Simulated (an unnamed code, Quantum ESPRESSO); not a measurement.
# Biaxial stiffness, residual stress and third-order constant of a chair GeH monolayer from total energies at four strains

A GeH sheet grown or laid on a substrate with a different lattice constant is stretched or compressed equally along both in-plane axes. To judge the cost of the mismatch we need the layer's stiffness, any stress already present in the cell taken as unstrained, and the strain at which the harmonic law stops being good enough. Total energies at four strains settle all three, and a fifth run, at −3 %, is withheld as a test.

## From elastic energy to a polynomial

For normal strains $\epsilon_1,\epsilon_2$ without shear, the harmonic energy per unit area is

$$u=\tfrac12C_{11}\epsilon_1^2+C_{12}\epsilon_1\epsilon_2+\tfrac12C_{22}\epsilon_2^2 .$$

We set $\epsilon_1=\epsilon_2=\epsilon$. Hexagonal symmetry gives $C_{22}=C_{11}$, so

$$u=K\epsilon^2,\qquad K=C_{11}+C_{12}.$$

The stress on each axis is $C_{11}\epsilon+C_{12}\epsilon=K\epsilon$. Thus $K$ is the ratio of biaxial stress to strain, not the Young's modulus of a strip pulled along one axis.

The starting cell need not lie at the energy minimum, and bonds are not harmonic. We therefore add a linear and a cubic term and drop the quartic and all higher ones:

$$\Delta E=a\epsilon+b\epsilon^2+c\epsilon^3,\qquad Y\equiv\frac{\Delta E}{\epsilon}=a+b\epsilon+c\epsilon^2 .$$

At $\pm h$ this gives $Y_\pm=a\pm bh+ch^2$. Half the difference and half the sum yield

$$b=\frac{Y_+-Y_-}{2h},\qquad a_2\equiv\frac{Y_++Y_-}{2}=a+ch^2 .$$

Here $a_2$ is the linear coefficient of a parabola through the three middle rows. Putting $a=a_2-ch^2$ into the outer row gives $Y_4=a_2+b\epsilon_4+c(\epsilon_4^2-h^2)$, hence

$$c=\frac{Y_4-a_2-b\epsilon_4}{\epsilon_4^2-h^2},\qquad a=a_2-ch^2 .$$

With $A$ the cell area, $K=b/A$. The minimum satisfies $a+2b\epsilon+3c\epsilon^2=0$; for a small shift the last term is negligible and $\epsilon_0=-a/2b$. Two equal stresses $\sigma$ do work $2\sigma\,d\epsilon$ per unit area, so the residual stress is

$$\sigma_0=\frac{a}{2A}=-K\epsilon_0 .$$

## The GeH sheet

The cell and atomic heights come from a relaxation with a different code and a different treatment of the atomic cores. In every strained run the in-plane lattice is scaled and the heights are held.

| quantity | symbol | value | unit | origin |
| --- | --- | --- | --- | --- |
| area of the unstrained cell | $A$ | 14.35 | Å² | computed [1] |
| strain step | $h$ | 1.5 | % | setting of the series |
| strain of the outer fitted row | $\epsilon_4$ | 3 | % | setting of the series |
| strain of the withheld run | $\epsilon^*$ | −3 | % | setting of the series |
| energy of the cell at −1.5 % less that at zero strain | $E_-$ | 13.11 | meV | computed [2] |
| energy of the cell at 1.5 % less that at zero strain | $E_+$ | 13.52 | meV | computed [2] |
| energy of the cell at 3 % less that at zero strain | $E_4$ | 50.02 | meV | computed [2] |

[1] Computed: unnamed code, plane-wave DFT, PBE, unnamed-code PAW.

[2] Computed: Quantum ESPRESSO 7.5, plane-wave DFT, PBE, GBRV ultrasoft pseudopotentials.

Constants: $e$ = 1.6022×10⁻¹⁹ C.

We keep strains in per cent. The divided energies are

$$Y_-=\frac{13.11}{-1.500}=-8.740,\quad Y_+=\frac{13.52}{1.500}=9.013,\quad Y_4=\frac{50.02}{3.000}=16.67\ \text{meV per \%}.$$

The first two give

$$b=\frac{9.013+8.740}{2\times1.500}=5.918\ \text{meV per \%}^2,$$

$$a_2=\frac{9.013-8.740}{2}=0.1365\ \text{meV per \%}.$$

The outer row supplies the cubic coefficient:

$$c=\frac{16.67-0.1365-5.918\times3.000}{3.000^2-1.500^2}=\frac{-1.221}{6.750}=-0.181\ \text{meV per \%}^3 .$$

The linear coefficient then becomes

$$a=0.1365+0.181\times1.500^2=0.5437\ \text{meV per \%},$$

about four times the value from the parabola. Without the cubic term, the residual stress would be badly underestimated.

For the stiffness, $10^{-3}$ turns meV into eV, $10^4$ turns %⁻² into a pure number, and $10^{20}$ turns Å⁻² into m⁻²:

$$K=\frac{5.918\times10^{-3}\times10^4}{14.35}\times1.6022\times10^{-19}\times10^{20}=66.08\ \text{N/m}.$$

This is force per length; a value in GPa would require a conventional thickness.

The minimum lies at

$$\epsilon_0=-\frac{0.5437}{2\times5.918}=-0.046\ \%,$$

and in round numbers $\sigma_0\approx66\times0.00046\approx0.03$ N/m. The stress is tensile: at this level of calculation the layer would contract slightly.

With $\epsilon$ as a pure number, the third-order constant relative to the stiffness is

$$\frac{100c}{b}=\frac{100\times(-0.181)}{5.918}=-3.06 .$$

Apart from the small linear term, $\Delta E\approx AK\epsilon^2(1-3.06\,\epsilon)$. The negative sign means softening in tension and stiffening in compression. This constant belongs to linear strain. For the finite strain $\eta=\epsilon+\epsilon^2/2$, we have $\epsilon^2\approx\eta^2-\eta^3$, and the corresponding coefficient is about −4.

At the withheld strain, the parabola predicts

$$E^*_2=0.1365\times(-3.000)+5.918\times(-3.000)^2=52.85\ \text{meV},$$

and the cubic law predicts

$$E^*_3=-1.631+53.26+4.887=56.52\ \text{meV}.$$

| step | symbol | value | unit |
| --- | --- | --- | --- |
| Y at −h | $Y_-$ | −8.740 | meV per % |
| Y at +h | $Y_+$ | 9.013 | meV per % |
| Y at the outer row | $Y_4$ | 16.67 | meV per % |
| harmonic coefficient | $b$ | 5.918 | meV per %² |
| linear coefficient of the parabola through the three middle rows | $a_2$ | 0.1365 | meV per % |
| cubic coefficient | $c$ | −0.181 | meV per %³ |
| linear coefficient with the cubic term | $a$ | 0.5437 | meV per % |
| biaxial stiffness | $K$ | 66.08 | N/m |
| strain of least energy | $\epsilon_0$ | −0.046 | % |
| third-order constant over the stiffness | $100c/b$ | −3.06 | – |
| predicted energy, parabola | $E^*_{2}$ | 52.85 | meV |
| predicted energy, cubic | $E^*_{3}$ | 56.52 | meV |

## What the withheld run shows

| quantity | by hand | reference | unit | hand value less reference |
| --- | --- | --- | --- | --- |
| energy at −3 %, cubic law | 56.52 | 56.98 (a) | meV | −0.46 (−0.8 %) |
| energy at −3 %, parabola | 52.85 | 56.98 (a) | meV | −4.1 (−7.2 %) |
| stiffness, against a parabola fitted to five strains at another level | 66.08 | 66.97 (b) | N/m | −0.89 (−1.3 %) |

(a) Full calculation of the withheld strain, by Quantum ESPRESSO 7.5, plane-wave DFT, PBE, GBRV ultrasoft pseudopotentials.

(b) Full calculation: Quantum ESPRESSO 7.5, plane-wave DFT, PBE, PseudoDojo norm-conserving pseudopotentials.

The parabola falls 4.1 meV short, as expected when a negative cubic coefficient is ignored under compression. The cubic law leaves a shortfall of 0.46 meV. Since the reference comes from the same kind of calculation as the fitted rows, this tests the polynomial, not the underlying theory.

The remaining miss can be traced. For any cubic polynomial,

$$E(-2h)-4E(-h)+6E(0)-4E(h)+E(2h)=0 .$$

A term $d\epsilon^4$ makes the left side $(16-4-4+16)dh^4=24dh^4$, so the cubic prediction misses by $-24dh^4$. A fifth-order term cancels. The miss therefore points to a positive $d$, roughly 0.004 meV per %⁴. The inner rows enter with weight four, so a common numerical error of about 0.06 meV in them would have the same effect. But the runs with norm-conserving pseudopotentials at the same five strains also give a positive $d$ of similar size, which supports the quartic term.

The stiffness is 1.3 % below that from the other pseudopotentials. That reference is a parabola fitted to five strains, out to $\pm2h$, so it reads about $b+4.4dh^2$, while our three middle rows read $b+dh^2$. The difference, about $3.4dh^2$, is roughly half a per cent of $b$, or a little over a third of the gap. A five-strain fit with the pseudopotentials used here confirms that share; the rest comes with the change of pseudopotentials and their cutoff.

The residual stress mainly records the mismatch between the calculation that relaxed the cell and the one that gave the energies. With the norm-conserving pseudopotentials the same cell is under slight compression instead, so this stress is not an intrinsic property of GeH.

The larger limit on practical use is the clamping. The germanium layer is buckled, and a free sheet can thin under tension and thicken under compression, which lowers the energy. The stiffness of a free sheet is therefore smaller than $K$ found here, by an amount these runs do not determine.

## Rule of thumb

The curvature of the energy is $2b+6c\epsilon=2b(1+3c\epsilon/b)$. For this sheet, each per cent of biaxial tension removes about 9 % of the initial tangent stiffness, and each per cent of compression adds about as much. The energy is less sensitive: leaving the small linear term aside, the harmonic law errs by about 3 % for each per cent of strain. If an error of 5 % is tolerable, it serves up to a strain of about 1.6 %. These rules hold for clamped heights and strains of a few per cent; at ±3 % the inferred quartic term already adds between 3 and 4 % of the initial stiffness on either side.

Measured cost (PBE, GeH, k-mesh 12×12×1), on shared hosts:

| program | run | atoms | cutoff | hardware | wall time |
| --- | --- | --- | --- | --- | --- |
| unnamed code | cell relaxation | 4 | 420 eV | 4 threads of Arm Neoverse V2 | 8.4 s |
